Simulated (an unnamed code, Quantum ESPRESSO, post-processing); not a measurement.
# Y(0001), 4 layers: capacitance across a vacuum gap, part 3 of 5

Wanted: the capacitance of Y(0001), 4 layers by the effective screening medium.

Quantum ESPRESSO 7.5; plane-wave DFT, PBEsol, GBRV ultrasoft pseudopotentials; geometry by the unnamed code with PAW datasets.

So far. Step 3 (Ground state: charge -0.0346 e): Gauss's law asks for a slope of 180.95 q/A = -0.543 eV/Å in the gap; the run gives -0.541. Step 4 (Self-consistent run: charge -0.0173 e): The electrode's potential over the Fermi level goes from 1.675 to 2.473 eV, the far face's from 3.369 to 3.362 eV.

**5. Ground state**

The input, q2.in:

```
&control
  prefix = 'q2'
  outdir = './out'
  pseudo_dir = './pseudo'
  calculation = 'scf'
  tprnfor = .true.
/
&system
  ibrav = 0
  nat = 4
  ntyp = 1
  ecutwfc = 40
  ecutrho = 200
  occupations = 'smearing'
  smearing = 'mv'
  degauss = 0.02
  assume_isolated = 'esm'
  esm_bc = 'bc3'
  tot_charge = 0.0
/
&electrons
  conv_thr = 1e-08
  mixing_beta = 0.4
  electron_maxstep = 120
  mixing_mode = 'local-TF'
  startingpot = 'file'
/
ATOMIC_SPECIES
  Y   88.9058  y_pbesol_v1.4.uspp.F.UPF
CELL_PARAMETERS angstrom
  3.64999999999238 0.00000000000000 0.00000000000000
  1.82499999999619 3.16099272380660 0.00000000000000
  0.00000000000000 0.00000000000000 23.60122500000000
ATOMIC_POSITIONS crystal
  Y   0.666666666667 0.666666666667 -0.117190596783
  Y   0.000000000000 0.000000000000 0.004289326417
  Y   0.666666666667 0.666666666667 0.126878134243
  Y   -0.000000000000 0.000000000000 0.244302642874
K_POINTS automatic
  6 6 1 0 0 0
```

Started as:

```console
> cp -r out/q1.save out/q2.save
> OMP_NUM_THREADS=1 mpirun -n 4 pw.x -nk 2 -in q2.in > q2.out
```

What it wrote:

```text
[banner, memory and clock lines left out]
Program PWSCF v.7.5 starts
[...]
Message from routine setup:
[...]
number of electrons       =        44.00
     number of Kohn-Sham states=           26
     kinetic-energy cutoff     =      40.0000  Ry
     charge density cutoff     =     200.0000  Ry
[...]
number of k points=     7  Marzari-Vanderbilt smearing, width (Ry)=  0.0200
[...]
Dense  grid:    87717 G-vectors     FFT dimensions: (  32,  32, 216)
[...]
The initial density is read from file :
[...]
negative rho (up, down):  1.255E-04 0.000E+00
     Starting wfcs are   52 randomized atomic wfcs
[...]
negative rho (up, down):  2.713E-03 0.000E+00
[...]
estimated scf accuracy    <       6.23211703 Ry
[...]
negative rho (up, down):  9.975E-04 0.000E+00
[...]
estimated scf accuracy    <       0.31025774 Ry
[...]
negative rho (up, down):  7.484E-07 0.000E+00
[...]
estimated scf accuracy    <       0.15067631 Ry
[...]
negative rho (up, down):  5.139E-07 0.000E+00
[...]
estimated scf accuracy    <       0.03247921 Ry
[...]
negative rho (up, down):  1.758E-07 0.000E+00
[...]
estimated scf accuracy    <       0.02567676 Ry
[...]
negative rho (up, down):  4.208E-08 0.000E+00
[...]
estimated scf accuracy    <       0.00807400 Ry
[...]
negative rho (up, down):  3.647E-06 0.000E+00
[...]
estimated scf accuracy    <       0.26515465 Ry
[...]
estimated scf accuracy    <       0.14448967 Ry
[...]
estimated scf accuracy    <       0.19497188 Ry
[...]
estimated scf accuracy    <       0.19076099 Ry
[...]
estimated scf accuracy    <       0.33051481 Ry
[...]
estimated scf accuracy    <       0.35427735 Ry
[...]
estimated scf accuracy    <       0.14769969 Ry
[...]
negative rho (up, down):  1.680E-07 0.000E+00
[...]
estimated scf accuracy    <       0.12839196 Ry
[...]
estimated scf accuracy    <       0.18204886 Ry
[...]
estimated scf accuracy    <       0.00470973 Ry
[...]
estimated scf accuracy    <       0.00548579 Ry
[...]
estimated scf accuracy    <       0.00410265 Ry
[...]
estimated scf accuracy    <       0.00249900 Ry
[...]
estimated scf accuracy    <       0.00157601 Ry
[...]
negative rho (up, down):  2.295E-05 0.000E+00
[...]
estimated scf accuracy    <       0.00015316 Ry
[...]
negative rho (up, down):  5.791E-06 0.000E+00
[...]
estimated scf accuracy    <       0.00078694 Ry
[...]
negative rho (up, down):  4.020E-06 0.000E+00
[...]
estimated scf accuracy    <       0.00032587 Ry
[...]
negative rho (up, down):  3.011E-05 0.000E+00
[...]
estimated scf accuracy    <       0.00021760 Ry
[...]
negative rho (up, down):  5.996E-05 0.000E+00
[...]
estimated scf accuracy    <       0.00026200 Ry
[...]
negative rho (up, down):  2.085E-05 0.000E+00
[...]
estimated scf accuracy    <       0.00018684 Ry
[...]
negative rho (up, down):  2.323E-05 0.000E+00
[...]
estimated scf accuracy    <       0.00004563 Ry
[...]
negative rho (up, down):  3.767E-05 0.000E+00
[...]
estimated scf accuracy    <       0.00006217 Ry
[...]
negative rho (up, down):  6.796E-05 0.000E+00
[...]
estimated scf accuracy    <       0.00000906 Ry
[...]
negative rho (up, down):  9.872E-05 0.000E+00
[...]
estimated scf accuracy    <       0.00000495 Ry
[...]
negative rho (up, down):  1.356E-04 0.000E+00
[...]
estimated scf accuracy    <       0.00000232 Ry
[...]
negative rho (up, down):  1.463E-04 0.000E+00
[...]
estimated scf accuracy    <       0.00000037 Ry
[...]
negative rho (up, down):  1.435E-04 0.000E+00
[...]
estimated scf accuracy    <       0.00000048 Ry
[...]
negative rho (up, down):  1.467E-04 0.000E+00
[...]
estimated scf accuracy    <       0.00000012 Ry
[...]
negative rho (up, down):  1.480E-04 0.000E+00
[...]
estimated scf accuracy    <       0.00000009 Ry
[...]
negative rho (up, down):  1.458E-04 0.000E+00
[...]
estimated scf accuracy    <       0.00000005 Ry
[...]
negative rho (up, down):  1.456E-04 0.000E+00
[...]
estimated scf accuracy    <       0.00000003 Ry
[...]
negative rho (up, down):  1.489E-04 0.000E+00
[...]
estimated scf accuracy    <       0.00000004 Ry
[...]
negative rho (up, down):  1.458E-04 0.000E+00
[...]
the Fermi energy is    -3.3410 ev
!    total energy              =    -370.50647406 Ry
     estimated scf accuracy    <          4.9E-09 Ry
     smearing contrib. (-TS)   =      -0.00419201 Ry
     internal energy E=F+TS    =    -370.50228205 Ry
[...]
one-electron contribution =  -18870.81146545 Ry
     hartree contribution      =    9425.18152554 Ry
     xc contribution           =    -108.44439402 Ry
     ewald contribution        =    9183.57205189 Ry
     convergence has been achieved in  39 iterations
     negative rho (up, down):  1.458E-04 0.000E+00
[...]
Total force =     0.015338     Total SCF correction =     0.000145
[...]
```

Numbers from this step:

- Fermi energy: -3.341 eV
- vacuum line at the lower end of the cell, over the Fermi level: 3.358 eV
- slope of the potential above: 0.001289 eV/Å
- vacuum line at the upper end of the cell, over the Fermi level: 3.341 eV

The run needed 39 iterations to bring the estimated error under 1e-08 Ry.

The electrode's potential over the Fermi level goes from 2.473 to 3.341 eV, the far face's from 3.362 to 3.358 eV.

**6. Ground state: charge 0.0173 e**

q3.in is the input of step 5 with these lines changed:

```diff
@@ -1,3 +1,3 @@
 &control
-  prefix = 'q2'
+  prefix = 'q3'
   outdir = './out'
@@ -18,3 +18,3 @@
   esm_bc = 'bc3'
-  tot_charge = 0.0
+  tot_charge = 0.0173
 /
```

Started as:

```console
> cp -r out/q2.save out/q3.save
> OMP_NUM_THREADS=1 mpirun -n 4 pw.x -nk 2 -in q3.in > q3.out
```

What it wrote:

```text
[banner, memory and clock lines left out]
Program PWSCF v.7.5 starts
[...]
Message from routine setup:
[...]
number of electrons       =        43.98
     number of Kohn-Sham states=           26
     kinetic-energy cutoff     =      40.0000  Ry
     charge density cutoff     =     200.0000  Ry
[...]
number of k points=     7  Marzari-Vanderbilt smearing, width (Ry)=  0.0200
[...]
Dense  grid:    87717 G-vectors     FFT dimensions: (  32,  32, 216)
[...]
The initial density is read from file :
[...]
negative rho (up, down):  1.458E-04 0.000E+00
     Starting wfcs are   52 randomized atomic wfcs
[...]
negative rho (up, down):  2.654E-03 0.000E+00
[...]
estimated scf accuracy    <       6.11470351 Ry
[...]
negative rho (up, down):  1.040E-03 0.000E+00
[...]
estimated scf accuracy    <       0.29764337 Ry
[...]
negative rho (up, down):  2.987E-06 0.000E+00
[...]
estimated scf accuracy    <       0.13565698 Ry
[...]
negative rho (up, down):  2.266E-06 0.000E+00
[...]
estimated scf accuracy    <       0.02389530 Ry
[...]
negative rho (up, down):  1.967E-06 0.000E+00
[...]
estimated scf accuracy    <       0.06518849 Ry
[...]
negative rho (up, down):  2.792E-06 0.000E+00
[...]
estimated scf accuracy    <       0.02891421 Ry
[...]
negative rho (up, down):  4.441E-08 0.000E+00
[...]
estimated scf accuracy    <       0.02736558 Ry
[...]
estimated scf accuracy    <       0.00390737 Ry
[...]
estimated scf accuracy    <       0.11031910 Ry
[...]
estimated scf accuracy    <       0.11177728 Ry
[...]
estimated scf accuracy    <       0.16594385 Ry
[...]
estimated scf accuracy    <       0.15728319 Ry
[...]
negative rho (up, down):  1.462E-04 0.000E+00
[...]
estimated scf accuracy    <       0.00000209 Ry
[...]
negative rho (up, down):  1.611E-04 0.000E+00
[...]
estimated scf accuracy    <       0.00000251 Ry
[...]
negative rho (up, down):  1.515E-04 0.000E+00
[...]
estimated scf accuracy    <       0.00000064 Ry
[...]
negative rho (up, down):  1.533E-04 0.000E+00
[...]
estimated scf accuracy    <       0.00000122 Ry
[...]
negative rho (up, down):  1.545E-04 0.000E+00
[...]
estimated scf accuracy    <       0.00000011 Ry
[...]
negative rho (up, down):  1.562E-04 0.000E+00
[...]
estimated scf accuracy    <       0.00000004 Ry
[...]
negative rho (up, down):  1.583E-04 0.000E+00
[...]
estimated scf accuracy    <       0.00000002 Ry
[...]
negative rho (up, down):  1.633E-04 0.000E+00
[...]
estimated scf accuracy    <       0.00000003 Ry
[...]
negative rho (up, down):  1.631E-04 0.000E+00
[...]
estimated scf accuracy    <       0.00000001 Ry
[...]
negative rho (up, down):  1.632E-04 0.000E+00
[...]
the Fermi energy is    -4.2707 ev
!    total energy              =    -370.50130374 Ry
     estimated scf accuracy    <          9.8E-09 Ry
     smearing contrib. (-TS)   =      -0.00406037 Ry
     internal energy E=F+TS    =    -370.49724337 Ry
[...]
one-electron contribution =  -18867.79075469 Ry
     hartree contribution      =    9422.16180601 Ry
     xc contribution           =    -108.44034658 Ry
     ewald contribution        =    9183.57205189 Ry
     convergence has been achieved in  49 iterations
     negative rho (up, down):  1.632E-04 0.000E+00
[...]
Total force =     0.015395     Total SCF correction =     0.000377
[...]
```

Read from the output:

```
Fermi energy                                                   : -4.271 eV
vacuum line at the lower end of the cell, over the Fermi level : 3.357 eV
slope of the potential above                                   : 0.2739 eV/Å
vacuum line at the upper end of the cell, over the Fermi level : 4.272 eV
```

The electrode's potential over the Fermi level goes from 3.341 to 4.272 eV, the far face's from 3.358 to 3.357 eV.

**7. SCF with pw.x: charge 0.0346 e**

q4.in is the input of step 6 with these lines changed:

```diff
@@ -1,3 +1,3 @@
 &control
-  prefix = 'q3'
+  prefix = 'q4'
   outdir = './out'
@@ -18,3 +18,3 @@
   esm_bc = 'bc3'
-  tot_charge = 0.0173
+  tot_charge = 0.0346
 /
```

Started as:

```console
> cp -r out/q3.save out/q4.save
> OMP_NUM_THREADS=1 mpirun -n 4 pw.x -nk 2 -in q4.in > q4.out
```

What it wrote:

```text
[banner, memory and clock lines left out]
Program PWSCF v.7.5 starts
[...]
Message from routine setup:
[...]
number of electrons       =        43.97
     number of Kohn-Sham states=           26
     kinetic-energy cutoff     =      40.0000  Ry
     charge density cutoff     =     200.0000  Ry
[...]
number of k points=     7  Marzari-Vanderbilt smearing, width (Ry)=  0.0200
[...]
Dense  grid:    87717 G-vectors     FFT dimensions: (  32,  32, 216)
[...]
The initial density is read from file :
[...]
negative rho (up, down):  1.631E-04 0.000E+00
     Starting wfcs are   52 randomized atomic wfcs
[...]
negative rho (up, down):  2.668E-03 0.000E+00
[...]
estimated scf accuracy    <       5.98967420 Ry
[...]
negative rho (up, down):  1.046E-03 0.000E+00
[...]
estimated scf accuracy    <       0.28831324 Ry
[...]
negative rho (up, down):  2.563E-06 0.000E+00
[...]
estimated scf accuracy    <       0.12844990 Ry
[...]
negative rho (up, down):  2.314E-06 0.000E+00
[...]
estimated scf accuracy    <       0.01582708 Ry
[...]
negative rho (up, down):  9.739E-06 0.000E+00
[...]
estimated scf accuracy    <       0.28835880 Ry
[...]
negative rho (up, down):  2.651E-05 0.000E+00
[...]
estimated scf accuracy    <       0.14590566 Ry
[...]
negative rho (up, down):  2.254E-05 0.000E+00
[...]
estimated scf accuracy    <       0.09842666 Ry
[...]
negative rho (up, down):  7.601E-06 0.000E+00
[...]
estimated scf accuracy    <       0.04567496 Ry
[...]
negative rho (up, down):  4.246E-08 0.000E+00
[...]
estimated scf accuracy    <       0.03054079 Ry
[...]
estimated scf accuracy    <       0.00597166 Ry
[...]
estimated scf accuracy    <       0.00013117 Ry
[...]
negative rho (up, down):  1.211E-08 0.000E+00
[...]
estimated scf accuracy    <       0.00643920 Ry
[...]
estimated scf accuracy    <       0.01042642 Ry
[...]
estimated scf accuracy    <       0.00662746 Ry
[...]
estimated scf accuracy    <       0.01089186 Ry
[...]
negative rho (up, down):  8.234E-08 0.000E+00
[...]
estimated scf accuracy    <       0.00889976 Ry
[...]
negative rho (up, down):  3.422E-07 0.000E+00
[...]
estimated scf accuracy    <       0.00201380 Ry
[...]
negative rho (up, down):  4.671E-06 0.000E+00
[...]
estimated scf accuracy    <       0.00016296 Ry
[...]
negative rho (up, down):  1.019E-04 0.000E+00
[...]
estimated scf accuracy    <       0.00020716 Ry
[...]
negative rho (up, down):  7.299E-05 0.000E+00
[...]
estimated scf accuracy    <       0.00089766 Ry
[...]
negative rho (up, down):  7.228E-05 0.000E+00
[...]
estimated scf accuracy    <       0.00022704 Ry
[...]
negative rho (up, down):  9.111E-05 0.000E+00
[...]
estimated scf accuracy    <       0.00008622 Ry
[...]
negative rho (up, down):  1.085E-04 0.000E+00
[...]
estimated scf accuracy    <       0.00001338 Ry
[...]
negative rho (up, down):  1.114E-04 0.000E+00
[...]
estimated scf accuracy    <       0.00000103 Ry
[...]
negative rho (up, down):  1.129E-04 0.000E+00
[...]
estimated scf accuracy    <       0.00000523 Ry
[...]
negative rho (up, down):  1.392E-04 0.000E+00
[...]
estimated scf accuracy    <       0.00000174 Ry
[...]
negative rho (up, down):  1.384E-04 0.000E+00
[...]
estimated scf accuracy    <       0.00001054 Ry
[...]
negative rho (up, down):  1.499E-04 0.000E+00
[...]
estimated scf accuracy    <       0.00000601 Ry
[...]
negative rho (up, down):  1.568E-04 0.000E+00
[...]
estimated scf accuracy    <       0.00000160 Ry
[...]
negative rho (up, down):  1.660E-04 0.000E+00
[...]
estimated scf accuracy    <       0.00000004 Ry
[...]
negative rho (up, down):  1.662E-04 0.000E+00
[...]
estimated scf accuracy    <       0.00000069 Ry
[...]
negative rho (up, down):  1.701E-04 0.000E+00
[...]
estimated scf accuracy    <       0.00000046 Ry
[...]
negative rho (up, down):  1.752E-04 0.000E+00
[...]
estimated scf accuracy    <       0.00000011 Ry
[...]
negative rho (up, down):  1.775E-04 0.000E+00
[...]
the Fermi energy is    -5.2503 ev
!    total energy              =    -370.49509648 Ry
     estimated scf accuracy    <          3.0E-09 Ry
     smearing contrib. (-TS)   =      -0.00396411 Ry
     internal energy E=F+TS    =    -370.49113237 Ry
[...]
one-electron contribution =  -18864.62478800 Ry
     hartree contribution      =    9418.99748895 Ry
     xc contribution           =    -108.43588521 Ry
     ewald contribution        =    9183.57205189 Ry
     convergence has been achieved in  34 iterations
     negative rho (up, down):  1.775E-04 0.000E+00
[...]
Total force =     0.015372     Total SCF correction =     0.000207
[...]
```

Numbers from this step:

| Quantity | Value |
| --- | --- |
| Fermi energy | -5.250 eV |
| vacuum line at the lower end of the cell, over the Fermi level | 3.361 eV |
| slope of the potential above | 0.5469 eV/Å |
| vacuum line at the upper end of the cell, over the Fermi level | 5.253 eV |

The electrode's potential over the Fermi level goes from 4.272 to 5.253 eV, the far face's from 3.357 to 3.361 eV.

**8. Ground state: charge 0.0692 e**

q5.in is the input of step 7 with these lines changed:

```diff
@@ -1,3 +1,3 @@
 &control
-  prefix = 'q4'
+  prefix = 'q5'
   outdir = './out'
@@ -18,3 +18,3 @@
   esm_bc = 'bc3'
-  tot_charge = 0.0346
+  tot_charge = 0.0692
 /
```

Started as:

```console
> cp -r out/q4.save out/q5.save
> OMP_NUM_THREADS=1 mpirun -n 4 pw.x -nk 2 -in q5.in > q5.out
```

What it wrote:

```text
[banner, memory and clock lines left out]
Program PWSCF v.7.5 starts
[...]
Message from routine setup:
[...]
number of electrons       =        43.93
     number of Kohn-Sham states=           26
     kinetic-energy cutoff     =      40.0000  Ry
     charge density cutoff     =     200.0000  Ry
[...]
number of k points=     7  Marzari-Vanderbilt smearing, width (Ry)=  0.0200
[...]
Dense  grid:    87717 G-vectors     FFT dimensions: (  32,  32, 216)
[...]
The initial density is read from file :
[...]
negative rho (up, down):  1.773E-04 0.000E+00
     Starting wfcs are   52 randomized atomic wfcs
[...]
negative rho (up, down):  4.821E-03 0.000E+00
[...]
estimated scf accuracy    <      14.99239639 Ry
[...]
negative rho (up, down):  2.221E-03 0.000E+00
[...]
estimated scf accuracy    <       0.88312494 Ry
[...]
negative rho (up, down):  1.572E-05 0.000E+00
[...]
estimated scf accuracy    <       0.43087821 Ry
[...]
estimated scf accuracy    <       0.19236695 Ry
[...]
negative rho (up, down):  2.457E-04 0.000E+00
[...]
estimated scf accuracy    <      27.04774372 Ry
[...]
negative rho (up, down):  3.545E-04 0.000E+00
[...]
estimated scf accuracy    <       1.22953995 Ry
[...]
negative rho (up, down):  6.584E-05 0.000E+00
[...]
estimated scf accuracy    <       0.68623784 Ry
[...]
negative rho (up, down):  2.799E-04 0.000E+00
[...]
estimated scf accuracy    <       3.66585522 Ry
[...]
negative rho (up, down):  2.660E-04 0.000E+00
[...]
estimated scf accuracy    <       0.56244605 Ry
[...]
negative rho (up, down):  2.980E-05 0.000E+00
[...]
estimated scf accuracy    <       0.44647549 Ry
[...]
negative rho (up, down):  1.646E-05 0.000E+00
[...]
estimated scf accuracy    <       9.04516745 Ry
[...]
negative rho (up, down):  5.300E-05 0.000E+00
[...]
estimated scf accuracy    <      10.57042770 Ry
[...]
negative rho (up, down):  1.824E-04 0.000E+00
[...]
estimated scf accuracy    <       0.00000139 Ry
[...]
negative rho (up, down):  1.841E-04 0.000E+00
[...]
estimated scf accuracy    <       0.00000018 Ry
[...]
negative rho (up, down):  1.890E-04 0.000E+00
[...]
estimated scf accuracy    <       0.00000049 Ry
[...]
negative rho (up, down):  1.909E-04 0.000E+00
[...]
estimated scf accuracy    <       0.00000066 Ry
[...]
negative rho (up, down):  1.936E-04 0.000E+00
[...]
estimated scf accuracy    <       0.00000013 Ry
[...]
negative rho (up, down):  1.950E-04 0.000E+00
[...]
estimated scf accuracy    <       0.00000010 Ry
[...]
negative rho (up, down):  1.972E-04 0.000E+00
[...]
estimated scf accuracy    <       0.00000010 Ry
[...]
negative rho (up, down):  1.975E-04 0.000E+00
[...]
estimated scf accuracy    <       0.00000004 Ry
[...]
negative rho (up, down):  1.974E-04 0.000E+00
[...]
estimated scf accuracy    <       0.00000001 Ry
[...]
negative rho (up, down):  1.989E-04 0.000E+00
[...]
the Fermi energy is    -7.3198 ev
!    total energy              =    -370.47902092 Ry
     estimated scf accuracy    <          4.3E-09 Ry
     smearing contrib. (-TS)   =      -0.00390787 Ry
     internal energy E=F+TS    =    -370.47511306 Ry
[...]
one-electron contribution =  -18857.90992972 Ry
     hartree contribution      =    9412.28855747 Ry
     xc contribution           =    -108.42579271 Ry
     ewald contribution        =    9183.57205189 Ry
     convergence has been achieved in  57 iterations
     negative rho (up, down):  1.989E-04 0.000E+00
[...]
Total force =     0.015209     Total SCF correction =     0.000187
[...]
```

This step gave:

- Fermi energy: -7.320 eV
- vacuum line at the lower end of the cell, over the Fermi level: 3.360 eV
- slope of the potential above: 1.093 eV/Å
- vacuum line at the upper end of the cell, over the Fermi level: 7.324 eV

The electrode's potential over the Fermi level goes from 5.253 to 7.324 eV, the far face's from 3.361 to 3.360 eV.

Gauss's law asks for a slope of 180.95 q/A = 1.085 eV/Å in the gap; the run gives 1.093.

Each curve counts from the Fermi level of its own run.

The potential energy (potential at -0.0346 e) oscillates, so the rows of the table below give means over windows of 2.84 Å about each position, cut where the curve ends. Its maxima inside the range that stand out by 2 % of the span (Å: eV): -1.3: 1.07, 1.5: 0.939, 4.4: 0.746, 8.5: 3.11. Its minima: -2.7: -20.2, 0.1: -19.9, 3.0: -19.7, 5.8: -20.2.

The runs together. The potential energy by z; means over each step:

| z (Å) | potential at -0.0346 e (eV) | potential at -0.0173 e (eV) | potential at 0 e (eV) | potential at 0.0173 e (eV) | potential at 0.0346 e (eV) | potential at 0.0692 e (eV) |
| --- | --- | --- | --- | --- | --- | --- |
| -10.38 | 3.37 | 3.36 | 3.36 | 3.36 | 3.36 | 3.36 |
| -7.54 | 3.35 | 3.35 | 3.35 | 3.35 | 3.35 | 3.35 |
| -4.70 | 0.873 | 0.872 | 0.872 | 0.872 | 0.876 | 0.875 |
| -1.86 | -7.32 | -7.33 | -7.33 | -7.33 | -7.32 | -7.32 |
| 0.98 | -7.17 | -7.17 | -7.17 | -7.17 | -7.17 | -7.17 |
| 3.82 | -7.52 | -7.52 | -7.53 | -7.53 | -7.53 | -7.53 |
| 6.66 | -6.28 | -6.31 | -6.34 | -6.36 | -6.38 | -6.40 |
| 9.50 | 2.77 | 2.99 | 3.26 | 3.59 | 3.96 | 4.80 |

**9. Potential against charge, and the capacitance**

Numbers from this step:

| Item | Value |
| --- | --- |
| mean capacitance (straight-line fit) | 2.538 μF/cm² |
| effective gap ε₀/C | 3.488 Å |

The electrode's potential less the Fermi level by charge of the slab:

| charge of the slab (1e13 e/cm²) | electrode's potential less the Fermi level (eV) |
| --- | --- |
| -3.00 | 1.68 |
| -1.50 | 2.47 |
| 0.00 | 3.34 |
| 1.50 | 4.27 |
| 3.00 | 5.25 |
| 6.00 | 7.32 |

The differential capacitance by charge of the slab:

| charge of the slab (1e13 e/cm²) | differential capacitance (μF/cm²) |
| --- | --- |
| -2.25 | 3.01 |
| -0.75 | 2.77 |
| 0.75 | 2.58 |
| 2.25 | 2.45 |
| 4.50 | 2.32 |

(Part 3 of 5 ends here.)

[Logs are printed without paths, hosts, clocks, repeated set-up lines and the standing remarks that a program may print on its own settings, such as how far it seeks lower states.]

[Hosts, paths, dates, database ids (printed as entryN), source tags and the programs' standing remarks are cut or masked in the printed files.]

[Maps of the electrostatic potential energy from the unnamed code leave out the sawtooth potential of an applied field or a dipole correction, so their vacuum need not be flat; planar profiles and work functions include it.]
